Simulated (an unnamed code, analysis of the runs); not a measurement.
## linear Se chain: one bond drawn out

Aim: how does the conductance of a linear Se chain fall as one bond is opened?

Program: the unnamed code. Level of theory: DFT PBE, plane waves, PAW; relaxation of a chain's period, in the first sound run; inputs show where later runs differ. Results are calculated unless marked as measured.

Most raw output is cut from this account.

**1. Starting point**

The cell holds 1 atom: 1 Se. Cell: a = 7.500 Å, b = 7.500 Å, c = 2.232 Å, α = 90.0°, β = 90.0°, γ = 90.0°. Vacuum lies along a and b. The structure's axis is c.

**2. Relaxing the period**

Band widths follow the bond lengths, so the chain is relaxed first. The atoms and the third cell vector are free; the box across stays fixed as vacuum. Moments are seeded so that a magnetic state can form if it lies lower. A Fermi-Dirac smearing is set since the result may be a metal. The pressure printed is a third of the stress's trace over the whole box, vacuum included; only the stress along the axis is relaxed.

Input file input.yaml:

```yaml
crystal:
  lattice:
    - [7.5, 0.0, 0.0]
    - [0.0, 7.5, 0.0]
    - [0.0, 0.0, 2.232]
  atoms:
    - { symbol: Se, position: [0.5, 0.5, 0.0], spin: 0.3 }
magnetization:
  spin_polarized: true
kpoints:
  mp_grid: { grid: [1, 1, 36] }
scf:
  occupations: { method: fermi_dirac, width: 0.05 }
hamiltonian:
  xc: pbe
relax:
  cell: { fix: [a, b, alpha, beta, gamma] }
  max_steps: 60
```

Started as:

```
dft run input.yaml --threads 4 --pin off --max-ram 8192MiB --backend cpu --events-out ev --progress --plain --runs-dir out
```

Run time: 8 s. Hardware: 4 threads of Intel Xeon Platinum 8488C (Sapphire Rapids), shared host; peak memory 0.48 GiB.

Step by step:

```tsv
step	energy less that of the first step (eV)	largest force component (eV/Å)	pressure (GPa)	volume (Å³)
1	0.0000	0.0000	2.34	125.55
2	-0.1456	0.0000	0.45	131.67
3	-0.1515	0.0000	0.16	132.95
4	-0.1519	0.0000	0.06	133.42
5*	-0.1520	0.0000	0.06	133.42
```

Relaxation steps marked * repeat the geometry before them on a plane-wave basis chosen anew for their cell, so energy and pressure can jump there.

```tsv
cell as run	before	after	change
c (Å)	2.232	2.372	+6.3 %
```

Final coordinates:

```xyz
1
Lattice="7.5000 0.0000 0.0000 0.0000 7.5000 0.0000 0.0000 0.0000 2.3719" Properties=species:S:1:pos:R:3
Se    3.7500    3.7500    0.0000
```

Numbers from this step:

- energy at zero smearing: -5468.5013 eV
- cell length along the wire: 2.372 Å

The cell's length comes to 2.372 Å with no moment.

**3. Bands of the perfect wire**

This step: DFT PBE, plane waves, PAW; channels and complex bands of a perfect chain (unnamed code).

At the relaxed period the Bloch states of the perfect chain are found at each energy: those that move forward count the open channels, and those that decay describe how a disturbance dies away inside the wire itself. An energy step of 0.035 eV is under the 0.039 eV that the program asks for its thermal average at 300 K.

Input file input.yaml:

```yaml
crystal:
  lattice:
    - [7.5, 0.0, 0.0]
    - [0.0, 7.5, 0.0]
    - [0.0, 0.0, 2.3719027393]
  atoms:
    - { symbol: Se, position: [0.5, 0.5, 0.0] }
kpoints:
  mp_grid: { grid: [1, 1, 34] }
scf:
  occupations: { method: fermi_dirac, width: 0.05 }
hamiltonian:
  xc: pbe
output:
  transmission:
    e_range: [-2, 2]
    de: 0.035
    kmesh: [1, 1]
    reduced_basis: true
    leads: [[0, 0]]
```

Elapsed: 4.8 s, on 4 threads; peak memory 0.5 GiB; 15 s of CPU time.

This step gave:

- energy at zero smearing: -5468.4982 eV
- channels at the energy nearest the Fermi level, one spin: 3
- conductance of the lead as this run defines it: 3.000 G₀
- band gap: 0 eV

Open channels of the lead, one spin against energy, zero at the Fermi level:

```tsv
energy (eV)	open channels of the lead, one spin
-2.00	3
-1.90	3
-1.79	3
-1.69	3
-1.58	3
-1.48	3
-1.37	3
-1.23	3
-1.12	3
-1.02	3
-0.92	3
-0.81	3
-0.70	3
-0.60	3
-0.49	3
-0.39	3
-0.28	3
-0.18	3
-0.07	3
-0.01	3
0.07	3
0.17	3
0.28	3
0.38	3
0.48	3
0.59	3
0.69	3
0.80	3
0.91	3
1.01	1
1.11	1
1.22	1
1.36	1
1.47	1
1.57	1
1.68	1
1.78	1
1.89	1
1.99	1
```

The slowest values at each energy, most degenerate partners merged, listed up to 1.5 1/Å. The Im kz of the slowest decaying states by energy, zero at the Fermi level:

```tsv
energy (eV)	decay 1 (Å⁻¹)	decay 2 (Å⁻¹)	decay 3 (Å⁻¹)	decay 4 (Å⁻¹)
-2.000	1.25	1.43	-	-
-1.790	1.23	1.41	-	-
-1.615	1.21	1.39	-	-
-1.405	1.19	1.37	1.48	1.50
-1.195	1.16	1.35	1.46	1.48
-0.985	1.14	1.33	1.44	1.46
-0.810	1.12	1.31	1.43	1.45
-0.600	1.09	1.29	1.41	1.43
-0.390	1.07	1.27	1.39	1.41
-0.215	1.04	1.25	1.37	1.39
-0.005	1.02	1.23	1.35	1.37
0.205	0.989	1.20	1.33	1.35
0.415	0.961	1.18	1.31	1.33
0.590	0.936	1.16	1.29	1.31
0.800	0.906	1.14	1.27	1.29
1.010	0.0654	0.875	1.11	1.25
1.185	0.135	0.848	1.09	1.23
1.395	0.182	0.815	1.07	1.21
1.605	0.215	0.780	1.04	1.18
1.815	0.241	0.743	1.01	1.16
```

By hand: the program gives 4.1323 × 10^14 S/m² over the cell's cross-section of 56.25 Å² = 5.625 × 10^-19 m², so one cell conducts 2.324 × 10^-4 S. Divided by G0 = 2e²/h = 7.748 × 10^-5 S this is 3.00 G0, a resistance of 4.30 kΩ.

At the computed energy nearest the Fermi level there are 3 channels a spin, and the thermal average gives 3.00 G₀.

**4. Transmission between the leads, stretch of the bond -0.2 Å**

This step: DFT PBE, plane waves, PAW; transmission of a junction in a chain (unnamed code).

System of this step: linear Se chain. The cell holds 13 atoms: 13 Se. Cell: a = 7.500 Å, b = 7.500 Å, c = 30.635 Å, α = 90.0°, β = 90.0°, γ = 90.0°. Vacuum lies along a and b. The structure's axis is c.

The cell is now read as a scatterer between two semi-infinite leads, named by two sites one period apart. The scattering states in its self-consistent potential are matched to the leads' states at each energy. One point across is taken, as for a wire in vacuum.

Input file input.yaml:

```yaml
crystal:
  lattice:
    - [7.5, 0.0, 0.0]
    - [0.0, 7.5, 0.0]
    - [0.0, 0.0, 30.6347356106]
  atoms:
    - { symbol: Se, position: [0.5, 0.5, 0.0] }
    - { symbol: Se, position: [0.5, 0.5, 0.077425272] }
    - { symbol: Se, position: [0.5, 0.5, 0.154850544] }
    - { symbol: Se, position: [0.5, 0.5, 0.232275816] }
    - { symbol: Se, position: [0.5, 0.5, 0.309701088] }
    - { symbol: Se, position: [0.5, 0.5, 0.38712636] }
    - { symbol: Se, position: [0.5, 0.5, 0.458023096] }
    - { symbol: Se, position: [0.5, 0.5, 0.535448368] }
    - { symbol: Se, position: [0.5, 0.5, 0.61287364] }
    - { symbol: Se, position: [0.5, 0.5, 0.690298912] }
    - { symbol: Se, position: [0.5, 0.5, 0.767724184] }
    - { symbol: Se, position: [0.5, 0.5, 0.845149456] }
    - { symbol: Se, position: [0.5, 0.5, 0.922574728] }
kpoints:
  mp_grid: { grid: [1, 1, 4] }
scf:
  occupations: { method: fermi_dirac, width: 0.05 }
hamiltonian:
  xc: pbe
output:
  transmission:
    e_range: [-2, 2]
    de: 0.035
    kmesh: [1, 1]
    reduced_basis: true
    leads: [[12, 0]]
  dos: { projected: true, e_range: [-4, 3] }
  write_potential: true
  write_density: true
  volumetric_format: npy
```

Wall time 25 s (4 threads); peak memory 3.2 GiB.

This step gave:

| Quantity | Value |
| --- | --- |
| energy at zero smearing | -71090.3091 eV |
| transmission at the energy nearest the Fermi level, one spin | 2.927 |
| step of the lead's Hamiltonian | 16.7 meV |
| conductance of the junction | 2.927 G₀ |

The transmission, one spin by energy, zero at the Fermi level:

```tsv
energy (eV)	transmission, one spin
-2.000	2.75
-1.790	2.78
-1.615	2.79
-1.405	2.81
-1.195	2.83
-0.985	2.85
-0.810	2.87
-0.600	2.88
-0.390	2.90
-0.215	2.91
-0.005	2.93
0.135	2.93
0.205	2.93
0.415	2.91
0.590	2.86
0.800	2.76
1.010	0.952
1.185	0.951
1.395	0.950
1.605	0.949
1.815	0.948
```

The open channels of the lead, one spin by energy, zero at the Fermi level:

```tsv
energy (eV)	open channels of the lead, one spin
-2.000	3
-1.790	3
-1.615	3
-1.405	3
-1.195	3
-0.985	3
-0.810	3
-0.600	3
-0.390	3
-0.215	3
-0.005	3
0.205	3
0.415	3
0.590	3
0.800	3
1.010	1
1.185	1
1.395	1
1.605	1
1.815	1
```

Projected DOS an atom over height of the atomic layer and energy from the Fermi level. Layers: Se Se Se Se Se Se Se Se Se Se Se Se Se (hydrogen named only where alone); broadened by a Gaussian of 0.15 eV, since few k-points sample the long cell.

Ten even steps from '0' (0.08 states/eV) to '9' (3.42 states/eV), each cell a mean:
```
0000000000000
1111111111110
3223333332232
3222222222233
2222111122221
1222111122211
1122111122112
1112111121112
2212111121221
2212211221221
1211211211212
1221211212212
3131311313131
2221211212222
2322311322323
3324411442332
4335311353344
5665211256655
4442122124444
0000299200000
0000155100000
0000000000000
```
Columns: height of the atomic layer (Å) from 0 to 28.3; rows upwards: energy from the Fermi level (eV) from -3.98 to 1.47.

By hand: the program gives 4.0314 × 10^14 S/m² over the cell's cross-section of 56.25 Å² = 5.625 × 10^-19 m², so one cell conducts 2.268 × 10^-4 S. Divided by G0 = 2e²/h = 7.748 × 10^-5 S this is 2.93 G0, a resistance of 4.41 kΩ.

The conductance is 2.93 G₀, with 3 channels a spin open in the lead. The lead's Hamiltonian steps by 16.7 meV, which the program lets pass, though it counts in the error estimate.

**5. The open system, stretch of the bond 0.3 Å**

The bond is now opened by 0.3 Å, the other bonds kept.

The cell differs from the one that the last finished run ended in (c 30.635 → 31.135 Å).

input.yaml, the sections that differ from step 4:

```yaml
crystal:
  lattice:
    - [7.5, 0.0, 0.0]
    - [0.0, 7.5, 0.0]
    - [0.0, 0.0, 31.1347356106]
  atoms:
    - { symbol: Se, position: [0.5, 0.5, 0.0] }
    - { symbol: Se, position: [0.5, 0.5, 0.076181882] }
    - { symbol: Se, position: [0.5, 0.5, 0.152363763] }
    - { symbol: Se, position: [0.5, 0.5, 0.228545645] }
    - { symbol: Se, position: [0.5, 0.5, 0.304727526] }
    - { symbol: Se, position: [0.5, 0.5, 0.380909408] }
    - { symbol: Se, position: [0.5, 0.5, 0.466726829] }
    - { symbol: Se, position: [0.5, 0.5, 0.542908711] }
    - { symbol: Se, position: [0.5, 0.5, 0.619090592] }
    - { symbol: Se, position: [0.5, 0.5, 0.695272474] }
    - { symbol: Se, position: [0.5, 0.5, 0.771454355] }
    - { symbol: Se, position: [0.5, 0.5, 0.847636237] }
    - { symbol: Se, position: [0.5, 0.5, 0.923818118] }
# kpoints, scf, hamiltonian, output: as in step 4
```

It took 25 s on 4 threads; peak memory 3.2 GiB; 94 s of CPU time.

Numbers from this step:

| Property | Result |
| --- | --- |
| energy at zero smearing | -71090.3570 eV |
| transmission at the energy nearest the Fermi level, one spin | 2.796 |
| step of the lead's Hamiltonian | 24.9 meV |
| conductance of the junction | 2.795 G₀ |

Table of transmission, one spin by energy, zero at the Fermi level:

```tsv
energy (eV)	transmission, one spin
-2.000	2.03
-1.895	2.12
-1.790	2.19
-1.685	2.25
-1.615	2.28
-1.510	2.32
-1.405	2.36
-1.300	2.40
-1.195	2.44
-1.090	2.48
-0.985	2.52
-0.915	2.54
-0.810	2.57
-0.705	2.60
-0.600	2.63
-0.495	2.66
-0.390	2.69
-0.285	2.72
-0.215	2.74
-0.110	2.77
-0.005	2.80
0.100	2.81
0.135	2.81
0.205	2.81
0.310	2.78
0.415	2.73
0.485	2.67
0.590	2.57
0.695	2.46
0.800	2.44
0.905	0.901
1.010	0.900
1.115	0.900
1.185	0.900
1.290	0.900
1.395	0.900
1.500	0.900
1.605	0.900
1.710	0.900
1.815	0.900
1.885	0.900
```

Projected DOS an atom over height of the atomic layer and energy from the Fermi level. Layers: Se Se Se Se Se Se Se Se Se Se Se Se Se (hydrogen named only where alone); broadened by a Gaussian of 0.15 eV, since few k-points sample the long cell.

Values in states/eV, 22 rows by 13 columns, each cell a mean:
```
0.09 0.15 0.11 0.12 0.14 0.14 0.12 0.11 0.15 0.09 0.17 0.08 0.17
0.35 0.37 0.28 0.26 0.24 0.24 0.26 0.28 0.37 0.35 0.43 0.35 0.43
1.27 1.19 1.08 0.89 0.80 0.80 0.89 1.08 1.19 1.27 1.20 1.21 1.20
1.20 1.28 1.37 1.23 1.15 1.15 1.23 1.37 1.28 1.20 0.93 0.93 0.93
0.71 0.69 0.93 1.08 1.11 1.11 1.08 0.93 0.69 0.71 0.83 0.97 0.83
0.75 0.59 0.78 0.95 1.01 1.01 0.95 0.78 0.59 0.75 0.81 0.91 0.81
1.06 0.63 0.58 0.88 1.05 1.05 0.88 0.58 0.63 1.06 0.75 0.54 0.75
0.74 0.66 0.51 0.67 0.89 0.89 0.67 0.51 0.66 0.74 0.58 0.65 0.58
0.54 1.05 0.52 0.60 1.05 1.05 0.60 0.52 1.05 0.54 0.58 1.03 0.58
0.56 0.85 0.69 0.55 1.03 1.03 0.55 0.69 0.85 0.56 0.80 0.66 0.80
0.63 0.77 1.00 0.46 1.20 1.20 0.46 1.00 0.77 0.63 1.12 0.41 1.12
0.96 0.53 1.09 0.44 1.19 1.19 0.44 1.09 0.53 0.96 0.67 0.87 0.67
1.14 0.46 1.20 0.43 1.27 1.27 0.43 1.20 0.46 1.14 0.53 1.09 0.53
0.60 1.02 0.84 0.71 1.26 1.26 0.71 0.84 1.02 0.60 1.17 0.52 1.17
0.75 1.39 0.57 1.09 1.29 1.29 1.09 0.57 1.39 0.75 0.96 1.03 0.96
1.32 1.36 0.50 1.59 1.29 1.29 1.59 0.50 1.36 1.32 0.88 1.33 0.88
1.61 0.94 1.26 2.12 1.14 1.14 2.12 1.26 0.94 1.61 1.52 1.17 1.52
1.65 1.98 2.69 2.30 0.90 0.90 2.30 2.69 1.98 1.65 1.93 2.19 1.93
1.66 1.78 1.75 1.15 0.39 0.39 1.15 1.75 1.78 1.66 1.67 1.73 1.67
0.44 0.33 0.30 0.29 0.17 0.17 0.29 0.30 0.33 0.44 0.43 0.37 0.43
0.22 0.15 0.13 0.20 0.21 0.21 0.20 0.13 0.15 0.22 0.18 0.12 0.18
0.23 0.17 0.12 0.18 0.25 0.25 0.18 0.12 0.17 0.23 0.18 0.11 0.18
```
Columns: height of the atomic layer (Å) from 2.37 to 31.1 (not evenly spaced); rows upwards: energy from the Fermi level (eV) from -3.98 to 1.47.

The conductance is 2.80 G₀, with 3 channels a spin open in the lead. The conductance is 0.96 times that of the last run that gave one. The lead's Hamiltonian steps by 24.9 meV, which the program lets pass, though it counts in the error estimate.

**6. Landauer integrals**

This step: Landauer integrals over the computed T(E), interpolated linearly between its energies (analysis of the runs above).

Conductance and thermopower are moments of T(E) over the thermal window; sliding the window along E stands for a gate that leaves T(E) rigid.

This step gave:

```yaml
conductance_at_300_k_interpolated_from_t_e: 2.795 G₀
thermopower_at_300_k: -0.4434 μV/K
lorenz_number_over_l0: 0.9981
```

T(E) held rigid; rough near sharp steps of T(E). Conductance at 300 K against shift of the leads' level:

```tsv
shift of the leads' level (eV)	conductance at 300 K (G₀)
-1.6	2.29
-1.4	2.36
-1.2	2.44
-1.0	2.51
-0.8	2.58
-0.6	2.63
-0.4	2.68
-0.2	2.75
0.0	2.80
0.2	2.80
0.4	2.73
0.6	2.56
0.8	2.40
1.0	0.923
1.2	0.900
1.4	0.900
1.6	0.900
```

T(E) held rigid; rough near sharp steps of T(E). Table of thermopower at 300 K by shift of the leads' level:

shift of the leads' level (eV), thermopower at 300 K (μV/K) and a bar from the least value:
```
    -1.65       -1.5 
    -1.55       -1.2 
    -1.40       -1.1 
    -1.30       -1.1 
    -1.20       -1.2 
    -1.10       -1.1 
    -0.95       -1.0 
    -0.85       -0.9 
    -0.75       -0.8 #
    -0.65       -0.7 #
    -0.50       -0.8 #
    -0.40       -0.8 #
    -0.30       -0.8 
    -0.15       -0.8 #
    -0.05       -0.6 #
     0.05       -0.3 #
     0.15        0.1 #
     0.30        0.9 ##
     0.40        1.7 ##
     0.50        2.5 ###
     0.65        2.6 ###
     0.75        2.2 ###
     0.85       29.0 #######################
     0.95       38.6 ##############################
     1.10        0.4 #
     1.20        0.0 #
     1.30        0.0 #
     1.40        0.0 #
     1.55        0.0 #
     1.65        0.0 #
```

The two levels move by half the bias each and T(E) is held rigid. Current from the zero-bias T(E) against bias:

```tsv
bias (V)	current from the zero-bias T(E) (μA)
0.000	0
0.100	21.7
0.200	43.3
0.300	64.9
0.400	86.4
0.500	108
0.600	129
0.700	150
0.800	172
0.900	192
1.000	213
1.100	234
1.200	254
1.300	274
1.400	293
1.500	313
1.600	332
1.700	351
1.800	369
1.900	383
2.000	397
```

By hand, Mott's formula: S = −(π²k²T/3e) d ln T/dE, and π²k²T/3e = 7.33 μV/K × eV at 300 K. The computed T is 2.78 at -0.075 eV and 2.81 at +0.065 eV, so d ln T/dE ≈ 0.0635 per eV and S ≈ -0.466 μV/K, against -0.443 from the integrals.

The thermopower is -0.443 μV/K. The Lorenz ratio is 1.00, where the Wiedemann-Franz law gives 1. Moving the level by up to 0.1 eV either way gives -0.67 to -0.12 μV/K.

**7. Transmission, stretch of the bond 0.7 Å**

This step: DFT PBE, plane waves, PAW; transmission of a junction in a chain (unnamed code).

The bond is now opened by 0.7 Å, the other bonds kept.

The cell differs from the one that the last finished run ended in (c 31.135 → 31.535 Å).

input.yaml, the sections that differ from step 5:

```yaml
crystal:
  lattice:
    - [7.5, 0.0, 0.0]
    - [0.0, 7.5, 0.0]
    - [0.0, 0.0, 31.5347356106]
  atoms:
    - { symbol: Se, position: [0.5, 0.5, 0.0] }
    - { symbol: Se, position: [0.5, 0.5, 0.075215558] }
    - { symbol: Se, position: [0.5, 0.5, 0.150431116] }
    - { symbol: Se, position: [0.5, 0.5, 0.225646674] }
    - { symbol: Se, position: [0.5, 0.5, 0.300862233] }
    - { symbol: Se, position: [0.5, 0.5, 0.376077791] }
    - { symbol: Se, position: [0.5, 0.5, 0.473491093] }
    - { symbol: Se, position: [0.5, 0.5, 0.548706651] }
    - { symbol: Se, position: [0.5, 0.5, 0.623922209] }
    - { symbol: Se, position: [0.5, 0.5, 0.699137767] }
    - { symbol: Se, position: [0.5, 0.5, 0.774353326] }
    - { symbol: Se, position: [0.5, 0.5, 0.849568884] }
    - { symbol: Se, position: [0.5, 0.5, 0.924784442] }
# kpoints, scf, hamiltonian, output: as in step 5
```

Wall time 29 s (4 threads); peak memory 3.2 GiB; 1.8 min of CPU time.

The conductance is 1.89 G₀, with 3 channels a spin open in the lead. The conductance is 0.68 times that of the last run that gave one. The lead's Hamiltonian steps by 48.4 meV, which the program calls too much for a lead.

**8. The open system, stretch of the bond 1.2 Å**

The bond is now opened by 1.2 Å, the other bonds kept.

The cell differs from the one that the last finished run ended in (c 31.535 → 32.035 Å).

input.yaml, the sections that differ from step 7:

```yaml
crystal:
  lattice:
    - [7.5, 0.0, 0.0]
    - [0.0, 7.5, 0.0]
    - [0.0, 0.0, 32.0347356106]
  atoms:
    - { symbol: Se, position: [0.5, 0.5, 0.0] }
    - { symbol: Se, position: [0.5, 0.5, 0.074041589] }
    - { symbol: Se, position: [0.5, 0.5, 0.148083179] }
    - { symbol: Se, position: [0.5, 0.5, 0.222124768] }
    - { symbol: Se, position: [0.5, 0.5, 0.296166357] }
    - { symbol: Se, position: [0.5, 0.5, 0.370207947] }
    - { symbol: Se, position: [0.5, 0.5, 0.481708874] }
    - { symbol: Se, position: [0.5, 0.5, 0.555750464] }
    - { symbol: Se, position: [0.5, 0.5, 0.629792053] }
    - { symbol: Se, position: [0.5, 0.5, 0.703833643] }
    - { symbol: Se, position: [0.5, 0.5, 0.777875232] }
    - { symbol: Se, position: [0.5, 0.5, 0.851916821] }
    - { symbol: Se, position: [0.5, 0.5, 0.925958411] }
# kpoints, scf, hamiltonian, output: as in step 7
```

The job ended after 26 s (4 threads; peak memory 3.3 GiB).

Transmission, one spin against energy, zero at the Fermi level:

```tsv
energy (eV)	transmission, one spin
-2.00	0.200
-1.90	0.212
-1.79	0.225
-1.69	0.238
-1.58	0.251
-1.48	0.263
-1.37	0.275
-1.23	0.293
-1.12	0.308
-1.02	0.327
-0.92	0.347
-0.81	0.369
-0.70	0.392
-0.60	0.417
-0.49	0.444
-0.39	0.477
-0.28	0.520
-0.18	0.578
-0.07	0.651
-0.01	0.702
0.07	0.746
0.17	0.772
0.28	0.723
0.38	0.619
0.48	0.511
0.59	0.436
0.69	0.400
0.80	0.418
0.87	0.658
0.91	0.271
1.01	0.275
1.11	0.278
1.22	0.281
1.36	0.286
1.47	0.290
1.57	0.294
1.68	0.298
1.78	0.302
1.89	0.307
1.99	0.311
```

The conductance is 0.704 G₀, with 3 channels a spin open in the lead. The conductance is 0.37 times that of the last run that gave one. The lead's Hamiltonian steps by 64.7 meV, which the program calls too much for a lead. The largest term of the program's error estimate is 12 %.

(Continued in part 2 of 2.)

[Logs are printed without paths, hosts, clocks, repeated set-up lines and the standing remarks that a program may print on its own settings, such as how far it seeks lower states.]

[Hosts, paths, dates, database ids (printed as entryN), source tags and the programs' standing remarks are cut or masked in the printed files.]
